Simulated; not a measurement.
## Magnetic state of 1 ML Cr on Rh(001), 2 substrate layers from several starts

A self-consistent run ends on one state, which hangs on the start. Several orders of 1 ML Cr on Rh(001), 2 substrate layers are therefore started and their energies compared.

Method: PBE; plane-wave spin-polarised DFT, collinear, PAW, relaxation of atoms; PAW set soft_1.

## (1) The starting structure

The cell holds 3 atoms: 2 Rh and 1 Cr. Its edges and angles: a = 2.684 Å, b = 2.684 Å, c = 17.707 Å, α = 90.0°, β = 90.0°, γ = 90.0°. pseudomorphic film on the measured substrate lattice, hard-sphere layer spacings, unrelaxed, 14 A of vacuum. Vacuum lies along c.

## (2) A first, coarse relaxation

The atoms that the input leaves free are moved downhill until their forces fall under the threshold; the cell stays fixed.

The input, input.yaml:

```yaml
crystal:
  lattice:
    - [2.683965, 0.0, 0.0]
    - [0.0, 2.683965, 0.0]
    - [0.0, 0.0, 17.706982]
  atoms:
    - { symbol: Rh, position: [0.0, 0.0, 0.395324] }
    - { symbol: Rh, position: [0.5, 0.5, 0.502505] }
    - { symbol: Cr, position: [0.0, 0.0, 0.604676], spin: 2.5 }
magnetization:
  spin_polarized: true
kpoints:
  mp_grid: { grid: [8, 8, 1] }
hamiltonian:
  xc: pbe
  pseudopotentials: { kind: paw, paw: { folder: soft_1 } }
scf:
  occupations: { method: fermi_dirac, width: 0.1 }
  lower_state_search: "off"
relax:
  adjacent_minimum: "off"
  f_tol: 0.05
  max_steps: 40
```

Started as:

```console
dft run input.yaml --threads 4 --pin off --max-ram 8192MiB --backend cpu --events-out ev --progress --plain --runs-dir out
```

Numbers of over 12 decimals in the logs are rounded to 6 here.

The program printed:

```text
Engine: dft, aarch64-unknown-linux-gnu
Pseudopotentials: kind: paw
Pseudopotential: Rh, paw, valence charge 17, recommended cutoff 420 eV (normal), soft_1/Rh.paw
Pseudopotential: Cr, paw, valence charge 14, recommended cutoff 420 eV (normal), soft_1/Cr.paw
Functional definition: PBE
  parameter kappa = 0.804
  parameter beta = 0.066725
  exchange = pbe_x(kappa = kappa, mu = beta*pi^2/3)
  correlation = pbe_c(beta = beta)
Crystal: 3 atoms, lattice volume = 127.555 Å³
Basis set: ecut = 420 eV, 2503 PW (Γ), exchange–correlation on 36×36×240 points (8 copies of the dense FFT grid, shifted against one another)
Bands: 31, of which v1, the nominal top of the filled ones, is band 24 counted from 1 (23 counted from 0)
Symmetry: 8 space group operations
Space group: P4mm (ITA 99), of the structure as read, at distance tolerance 5.0e-5 Å
Magnetic group: BNS 99.163 (UNI 823), of the structure as read, at distance tolerance 5.0e-5 Å
k-points: 15 of 64
Non-local potential: Rh, projectors of the file, l = 0: 3, l = 1: 2, l = 2: 2, l = 3: 1
Non-local potential: Cr, projectors of the file, l = 0: 3, l = 1: 2, l = 2: 3, l = 3: 1
PAW form: soft (Blöchl's): semilocal exchange-correlation on the pseudo side does not see the compensation charge
PAW one-centre angular grid: Rh, 590 points (default); XC on 64 Gauss nodes
PAW one-centre angular grid: Cr, 590 points (default); XC on 64 Gauss nodes
Initial density: superposition of atomic densities (neutral atoms: chi_scale 0, normalization atom)
Starting moments: Σ|m| = 2.5 μB on 1 of 3 sites
Initial wavefunctions: pseudopotential atomic-orbital guess
Functional: x = pbe(κ = 0.804, μ = 0.219515), c = pbe(β = 0.066725)
SCF iter   1: F=—  HF=-16183.798905 eV  |F-HF|=—  |Δ(HF+E_count)|=         —  Δρ=9.49e-2 (↑9.49e-2 ↓3.40e-2)  dr2=7.00e1  dr2_m=1.38e0  M=2.045 μB ∫|m|=2.098 μB  β_m=0.30  ethr=3.10e-3  ⟨swp⟩=8.2  Hψ=4413  notcnv=0
preconditioner: auto → LDOS  [metal: Δε(μ)=0.029 eV  Ē_g=5.671 eV  σ=0.100 eV  W_gap=0.07  n_scr=12 (ndim 8)  ℏωp=16.1 eV  f_vac=0.583  D(μ)=5.08/eV (n_scr^D=42)]
spin=Collinear: LDOS preconditioning applied to the charge; magnetization (m = ρ↑ − ρ↓) channel mixes plain (no charge-response kernel on spin).
SCF iter   2: F=—  HF=-16181.433035 eV  |F-HF|=—  |Δ(HF+E_count)|=    2.37e0  Δρ=3.85e-2 (↑3.85e-2 ↓2.47e-2)  dr2=2.51e1  dr2_m=1.34e-1  M=2.481 μB ∫|m|=2.544 μB  β_m=0.30  ethr=3.10e-3  ⟨swp⟩=2.7  Hψ=2085  notcnv=0  defer=5
SCF iter   3: F=—  HF=-16180.932085 eV  |F-HF|=—  |Δ(HF+E_count)|=   5.01e-1  Δρ=1.35e-2 (↑1.35e-2 ↓1.10e-2)  dr2=7.76e-1  dr2_m=7.90e-2  M=2.757 μB ∫|m|=2.880 μB  β_m=1.00  ethr=3.10e-3  ⟨swp⟩=2.5  Hψ=1677  notcnv=0  defer=5
SCF iter   4: F=—  HF=-16180.954501 eV  |F-HF|=—  |Δ(HF+E_count)|=   2.24e-2  Δρ=8.44e-3 (↑6.83e-3 ↓8.44e-3)  dr2=1.08e0  dr2_m=4.31e-3  M=2.903 μB ∫|m|=3.069 μB  β_m=1.00  ethr=1.62e-3  ⟨swp⟩=2.7  Hψ=1680  notcnv=0  defer=1
SCF iter   5: F=—  HF=-16180.968768 eV  |F-HF|=—  |Δ(HF+E_count)|=   1.43e-2  Δρ=6.28e-3 (↑6.28e-3 ↓4.29e-3)  dr2=4.35e-2  dr2_m=2.88e-2  M=3.070 μB ∫|m|=3.271 μB  β_m=1.00  ethr=1.62e-3  ⟨swp⟩=2.0  Hψ=1057  notcnv=0  defer=1
SCF iter   6: F=—  HF=-16180.979402 eV  |F-HF|=—  |Δ(HF+E_count)|=   1.06e-2  Δρ=5.01e-3 (↑5.01e-3 ↓1.73e-3)  dr2=6.98e-2  dr2_m=1.10e-2  M=3.179 μB ∫|m|=3.401 μB  β_m=1.00  ethr=9.06e-5  ⟨swp⟩=2.1  Hψ=1467  notcnv=0  defer=1
SCF iter   7: F=—  HF=-16180.993477 eV  |F-HF|=—  |Δ(HF+E_count)|=   1.41e-2  Δρ=2.58e-3 (↑2.58e-3 ↓1.51e-3)  dr2=5.46e-3  dr2_m=4.53e-3  M=3.261 μB ∫|m|=3.491 μB  β_m=0.30  ethr=9.06e-5  ⟨swp⟩=2.2  Hψ=1066  notcnv=0  defer=2
Mixer restart at iter 7: flushing history
spin-set hold released at iteration 7 (site moments contracting): the magnetisation degrees of freedom join the quasi-Newton model from the next iteration; the mixer history was flushed
SCF iter   8: F=—  HF=-16181.010815 eV  |F-HF|=—  |Δ(HF+E_count)|=   1.73e-2  Δρ=3.04e-3 (↑3.04e-3 ↓2.05e-3)  dr2=3.26e-3  dr2_m=7.35e-3  M=3.305 μB ∫|m|=3.539 μB  β_m=0.40  ethr=1.14e-5  ⟨swp⟩=1.8  Hψ=1093  notcnv=0  defer=1
SCF iter   9: F=—  HF=-16181.035950 eV  |F-HF|=—  |Δ(HF+E_count)|=   2.51e-2  Δρ=2.63e-3 (↑2.63e-3 ↓2.42e-3)  dr2=8.51e-4  dr2_m=7.28e-3  M=3.450 μB ∫|m|=3.698 μB  β_m=0.82  ethr=6.80e-6  ⟨swp⟩=2.1  Hψ=1717  notcnv=0  defer=1
SCF iter  10: F=—  HF=-16181.044887 eV  |F-HF|=—  |Δ(HF+E_count)|=   8.94e-3  Δρ=1.16e-3 (↑1.16e-3 ↓8.85e-4)  dr2=1.49e-3  dr2_m=8.99e-4  M=3.611 μB ∫|m|=3.884 μB  β_m=0.79  ethr=1.77e-6  ⟨swp⟩=3.1  Hψ=2050  notcnv=0  defer=1
SCF iter  11: F=—  HF=-16181.045377 eV  |F-HF|=—  |Δ(HF+E_count)|=   4.90e-4  Δρ=7.40e-4 (↑7.40e-4 ↓2.80e-4)  dr2=1.00e-3  dr2_m=1.69e-4  M=3.640 μB ∫|m|=3.923 μB  β_m=0.69  ethr=1.77e-6  ⟨swp⟩=2.5  Hψ=1822  notcnv=0  defer=1
SCF iter  12: F=—  HF=-16181.045272 eV  |F-HF|=—  |Δ(HF+E_count)|=   1.05e-4  Δρ=2.08e-4 (↑2.00e-4 ↓2.08e-4)  dr2=1.41e-4  dr2_m=3.55e-5  M=3.637 μB ∫|m|=3.922 μB  β_m=0.84  ethr=1.77e-6  ⟨swp⟩=2.0  Hψ=1268  notcnv=0  defer=1
SCF iter  13: F=—  HF=-16181.045342 eV  |F-HF|=—  |Δ(HF+E_count)|=   7.00e-5  Δρ=1.90e-4 (↑1.52e-4 ↓1.90e-4)  dr2=8.56e-5  dr2_m=1.61e-5  M=3.639 μB ∫|m|=3.932 μB  β_m=0.76  ethr=2.94e-7  ⟨swp⟩=2.9  Hψ=1874  notcnv=0  defer=1
SCF iter  14: F=-16181.045338 eV  HF=-16181.045338 eV  |F-HF|=4.86e-7  |Δ(HF+E_count)|=   3.88e-6  Δρ=9.25e-5 (↑9.25e-5 ↓7.55e-5)  dr2=3.81e-6  dr2_m=7.79e-6  M=3.639 μB ∫|m|=3.937 μB  ethr=1.30e-7  ⟨swp⟩=4.5  Hψ=2877  notcnv=0
SCF 1 converged in 14 iterations: F = -16181.045338 eV  dr2 = 3.81e-6
[...]
relax step   1: F+E_penalty+E_count = -16181.04533834 eV  Δ(F+E_penalty+E_count) = +0.000e0 eV  max|allowed force component| = 6.876e-1 eV/Å  Δτ_max = 0.0000 Å  (14 SCF iters, dr2 threshold 6.25e-5 eV, accepted)
[...]
relax step   2: F+E_penalty+E_count = -16181.07093824 eV  Δ(F+E_penalty+E_count) = -2.560e-2 eV  max|allowed force component| = 2.101e-1 eV/Å  Δτ_max = 0.0372 Å  (7 SCF iters, dr2 threshold 2.96e-5 eV, accepted)
[...]
relax step   4: F+E_penalty+E_count = -16181.07415596 eV  Δ(F+E_penalty+E_count) = -5.635e-4 eV  max|allowed force component| = 5.348e-2 eV/Å  Δτ_max = 0.0152 Å  (10 SCF iters, accepted)
[...]
relax step   5: F+E_penalty+E_count = -16181.07438944 eV  Δ(F+E_penalty+E_count) = -2.335e-4 eV  max|allowed force component| = 5.254e-4 eV/Å  Δτ_max = 0.0057 Å  (7 SCF iters, accepted)
SCF converged after 7 iterations
Magnetization: 3.5543 μB (25.7772 up, 22.2228 down)
Absolute magnetization: 3.8470 μB (∫|ρ↑−ρ↓|, with the PAW one-centre terms)
Spin contamination: 0.3375 ħ² per cell (⟨S²⟩ above its minimum at these occupations)
Per-site moments (μB) at R_I (Å): [(0.061615, 1.107136), (-0.015214, 1.055285), (2.904351, 1.055285)]
Free energy (F): -16181.074389 eV
Harris-Foulkes:  -16181.074389 eV  (|F-HF|=4.06e-9)
Internal energy: -16180.924824 eV  (E = F + TS)
E sigma→0 (E₀):  -16180.999607 eV
Entropy (-TS):   -0.149566 eV (-49.855 meV/atom)
Fermi energy:    3.646561 eV
--- Per-component energies (eV) ---
  E_band       = -1156.203160
  E_kinetic    = 1374.364934
  E_local      = -46400.803799  (includes V_loc(G=0)·N_el)
  E_nonlocal   = 647.183054
  E_hartree    = 22363.961058
  E_xc         = -515.749987
  E_vxc        = -648.800373  (∫ρ·V_xc dr)
  E_paw        = -8430.840901  (= ΣΔE_a)
  E_vpaw       = -856.074188  (= ΣTr[D̂ρ^β])
  E_aug_tail   = 0.000919  (compensation charges beyond the density's cutoff)
  E_ewald      = 14780.959898
  E_smearing   = -0.149566  (= −TS)
  E_closure    = -0.000000  (closes the sum)
  Σ components = -16181.074389   (vs F -16181.074389, Δ=0.00e0)
--- Forces (eV/Å), atoms counted from 1 ---
  atom   1  Rh    -0.00000000     0.00000000     0.00046631
  atom   2  Rh     0.00000000     0.00000000     0.00003435
  atom   3  Cr     0.00000000     0.00000000    -0.00053781
  max |Σ_I F_I| component: 3.72e-5 eV/Å
--- Relaxed structure (5 steps of the walk, 5 accepted, 0 SCFs on fresh bases) ---
  F+E_penalty+E_count = -16181.07438944 eV   max|allowed force component| = 5.254e-4 eV/Å
  atoms:
    - { symbol: Rh, position: [0, 0.0, 0.394564] }
    - { symbol: Rh, position: [0.5, 0.5, 0.505530] }
    - { symbol: Cr, position: [0, 0.0, 0.602412] }
```

Wall time 15 s (4 threads of Arm Neoverse V1, shared host); peak memory 0.44 GiB; 58 s of CPU time.

Step by step:

```csv
step,energy less that of the first step (eV),largest force component (eV/Å)
1,0.0000,0.6876
2,-0.0256,0.2101
3,-0.0283,0.0867
4,-0.0288,0.0535
5,-0.0291,0.0005
```

The run keeps the 8 symmetry operations that it works with, so distortions that break them were not tested.

The atoms that moved most (Å):

```csv
atom,dx,dy,dz,length
Rh2,0.000,0.000,0.054,0.054
Cr3,0.000,0.000,-0.040,0.040
Rh1,0.000,0.000,-0.013,0.013
```

The relaxed structure:

```xyz
3
Lattice="2.6840 0.0000 0.0000 0.0000 2.6840 0.0000 0.0000 0.0000 17.7070" Properties=species:S:1:pos:R:3
Rh    0.0000    0.0000    6.9865
Rh    1.3420    1.3420    8.9514
Cr    0.0000    0.0000   10.6669
```

The relaxation ends 9.7 meV an atom lower, with a largest force component of 5.2e-4 eV/Å.

## (3) Relaxation

The relaxation goes on from the geometry reached so far.

input.yaml, the sections that differ from step 2:

```yaml
crystal:
  lattice:
    - [2.683965, 0.0, 0.0]
    - [0.0, 2.683965, 0.0]
    - [0.0, 0.0, 17.706982]
  atoms:
    - { symbol: Rh, position: [0.0, 0.0, 0.39456381] }
    - { symbol: Rh, position: [0.5, 0.5, 0.50552966] }
    - { symbol: Cr, position: [0.0, 0.0, 0.60241153], spin: 2.5 }
kpoints:
  mp_grid: { grid: [12, 12, 1] }
relax:
  adjacent_minimum: "off"
  f_tol: 0.01
  max_steps: 60
# magnetization, hamiltonian, scf: as in step 2
```

The program printed:

```text
[...]
Crystal: 3 atoms, lattice volume = 127.555 Å³
Basis set: ecut = 420 eV, 2503 PW (Γ), exchange–correlation on 36×36×240 points (8 copies of the dense FFT grid, shifted against one another)
Bands: 31, of which v1, the nominal top of the filled ones, is band 24 counted from 1 (23 counted from 0)
Symmetry: 8 space group operations
[...]
k-points: 28 of 144
[...]
Starting moments: Σ|m| = 2.5 μB on 1 of 3 sites
[...]
SCF iter   1: F=—  HF=-16183.788858 eV  |F-HF|=—  |Δ(HF+E_count)|=         —  Δρ=9.29e-2 (↑9.29e-2 ↓3.37e-2)  dr2=6.50e1  dr2_m=1.34e0  M=2.035 μB ∫|m|=2.108 μB  β_m=0.30  ethr=3.10e-3  ⟨swp⟩=8.4  Hψ=8246  notcnv=0
[...]
SCF iter  18: F=-16181.057591 eV  HF=-16181.057592 eV  |F-HF|=2.67e-7  |Δ(HF+E_count)|=   5.96e-8  Δρ=9.33e-6 (↑9.33e-6 ↓5.18e-6)  dr2=3.62e-7  dr2_m=1.73e-8  M=3.467 μB ∫|m|=3.801 μB  ethr=5.21e-9  ⟨swp⟩=4.7  Hψ=5501  notcnv=0
SCF 1 converged in 18 iterations: F = -16181.057591 eV  dr2 = 3.62e-7
[...]
relax step   1: F+E_penalty+E_count = -16181.05759143 eV  Δ(F+E_penalty+E_count) = +0.000e0 eV  max|allowed force component| = 5.097e-2 eV/Å  Δτ_max = 0.0000 Å  (18 SCF iters, dr2 threshold 2.50e-6 eV, accepted)
[...]
relax step   2: F+E_penalty+E_count = -16181.05775575 eV  Δ(F+E_penalty+E_count) = -1.643e-4 eV  max|allowed force component| = 2.638e-2 eV/Å  Δτ_max = 0.0046 Å  (7 SCF iters, dr2 threshold 1.62e-7 eV, accepted)
[...]
relax step   4: F+E_penalty+E_count = -16181.05779734 eV  Δ(F+E_penalty+E_count) = -8.679e-6 eV  max|allowed force component| = 5.724e-5 eV/Å  Δτ_max = 0.0009 Å  (5 SCF iters, accepted)
SCF converged after 5 iterations
Magnetization: 3.4530 μB (25.7265 up, 22.2735 down)
Absolute magnetization: 3.8162 μB (∫|ρ↑−ρ↓|, with the PAW one-centre terms)
[...]
Per-site moments (μB) at R_I (Å): [(-0.00191839, 1.107136), (-0.026549, 1.053016), (2.886218, 1.053016)]
Free energy (F): -16181.057797 eV
[...]
Internal energy: -16180.888060 eV  (E = F + TS)
E sigma→0 (E₀):  -16180.972929 eV
Entropy (-TS):   -0.169737 eV (-56.579 meV/atom)
Fermi energy:    3.654447 eV
[...]
--- Forces (eV/Å), atoms counted from 1 ---
  atom   1  Rh    -0.00000000     0.00000000    -0.00004453
  atom   2  Rh    -0.00000000     0.00000000     0.00005143
  atom   3  Cr    -0.00000000     0.00000000    -0.00002434
  max |Σ_I F_I| component: 1.74e-5 eV/Å
--- Relaxed structure (4 steps of the walk, 4 accepted, 0 SCFs on fresh bases) ---
  F+E_penalty+E_count = -16181.05779734 eV   max|allowed force component| = 5.724e-5 eV/Å
  atoms:
    - { symbol: Rh, position: [0, 0.0, 0.394684] }
    - { symbol: Rh, position: [0.5, 0.5, 0.505702] }
    - { symbol: Cr, position: [0, 0.0, 0.602120] }
```

Elapsed: 21 s, on 4 threads; peak memory 0.5 GiB.

Relaxation path:

```csv
step,energy less that of the first step (eV),largest force component (eV/Å)
1,0.0000,0.0510
2,-0.0002,0.0264
3,-0.0002,0.0117
4,-0.0002,0.0001
```

The run keeps the 8 symmetry operations that it works with, so distortions that break them were not tested.

Final coordinates:

```xyz
3
Lattice="2.6840 0.0000 0.0000 0.0000 2.6840 0.0000 0.0000 0.0000 17.7070" Properties=species:S:1:pos:R:3
Rh    0.0000    0.0000    6.9887
Rh    1.3420    1.3420    8.9544
Cr    0.0000    0.0000   10.6617
```

From the first step to the last the energy fell by 0.000 eV, and the largest move was 0.005 Å (Cr3).

## (4) Run 1 (ferro +)

The first start has every moment pointing the same way.

input.yaml, the sections that differ from step 3:

```yaml
crystal:
  lattice:
    - [2.683965, 0.0, 0.0]
    - [0.0, 2.683965, 0.0]
    - [0.0, 0.0, 17.706982]
  atoms:
    - { symbol: Rh, position: [0.0, 0.0, 0.3946839] }
    - { symbol: Rh, position: [0.5, 0.5, 0.5057015] }
    - { symbol: Cr, position: [0.0, 0.0, 0.6021196], spin: 2.5 }
checkpoint:
  write: ground.run
  compress: false
  write_wavefunctions: false
  write_every: 100000
# magnetization, kpoints, hamiltonian, scf: as in step 3
# relax: removed
```

The program printed:

```text
[...]
Crystal: 3 atoms, lattice volume = 127.555 Å³
Basis set: ecut = 420 eV, 2503 PW (Γ)
Bands: 31, of which v1, the nominal top of the filled ones, is band 24 counted from 1 (23 counted from 0)
Symmetry: 8 space group operations
[...]
k-points: 28 of 144
[...]
Starting moments: Σ|m| = 2.5 μB on 1 of 3 sites
[...]
SCF iter   1: F=—  HF=-16183.779522 eV  |F-HF|=—  |Δ(HF+E_count)|=         —  Δρ=9.26e-2 (↑9.26e-2 ↓3.36e-2)  dr2=6.43e1  dr2_m=1.33e0  M=2.038 μB ∫|m|=2.111 μB  β_m=0.30  ethr=3.10e-3  ⟨swp⟩=8.4  Hψ=8279  notcnv=0
[...]
SCF iter  20: F=-16181.057765 eV  HF=-16181.057765 eV  |F-HF|=1.86e-9  |Δ(HF+E_count)|=  7.28e-11  Δρ=1.51e-6 (↑1.51e-6 ↓9.22e-7)  dr2=5.15e-9  dr2_m=4.34e-10  M=3.453 μB ∫|m|=3.789 μB  ethr=2.08e-10  ⟨swp⟩=2.1  Hψ=3250  notcnv=0
SCF 1 converged in 20 iterations: F = -16181.057765 eV  dr2 = 5.15e-9
[...]
SCF converged after 20 iterations
Magnetization: 3.4533 μB (25.7267 up, 22.2733 down)
Absolute magnetization: 3.8159 μB (∫|ρ↑−ρ↓|, with the PAW one-centre terms)
[...]
Per-site moments (μB) at R_I (Å): [(-0.00153844, 1.107136), (-0.026448, 1.053016), (2.886078, 1.053016)]
Free energy (F): -16181.057765 eV
[...]
Internal energy: -16180.888026 eV  (E = F + TS)
E sigma→0 (E₀):  -16180.972896 eV
Entropy (-TS):   -0.169739 eV (-56.580 meV/atom)
Fermi energy:    3.654410 eV
[...]
```

Run time: 9.8 s. Hardware: 4 threads; peak memory 0.45 GiB.

Site moment by atom:

```csv
atom,site moment (μB)
Rh1,0.00
Rh2,-0.03
Cr3,2.89
```

The run ends ferromagnetic, with moments up to 2.89 μB.

(Part 1 of 2 ends here.)

[Logs and program files are shortened in this print: banners, set-up blocks, solver, clock and traceback lines can be left out without a mark of their own.]

[Logs are printed without paths, hosts, clocks, repeated set-up lines and the standing remarks that a program may print on its own settings, such as how far it seeks lower states.]

[Hosts, paths, dates, database ids (printed as entryN), source tags and the programs' standing remarks are cut or masked in the printed files.]

[Where a cell is said to come from a database of computed structures, the database is the Materials Project.]
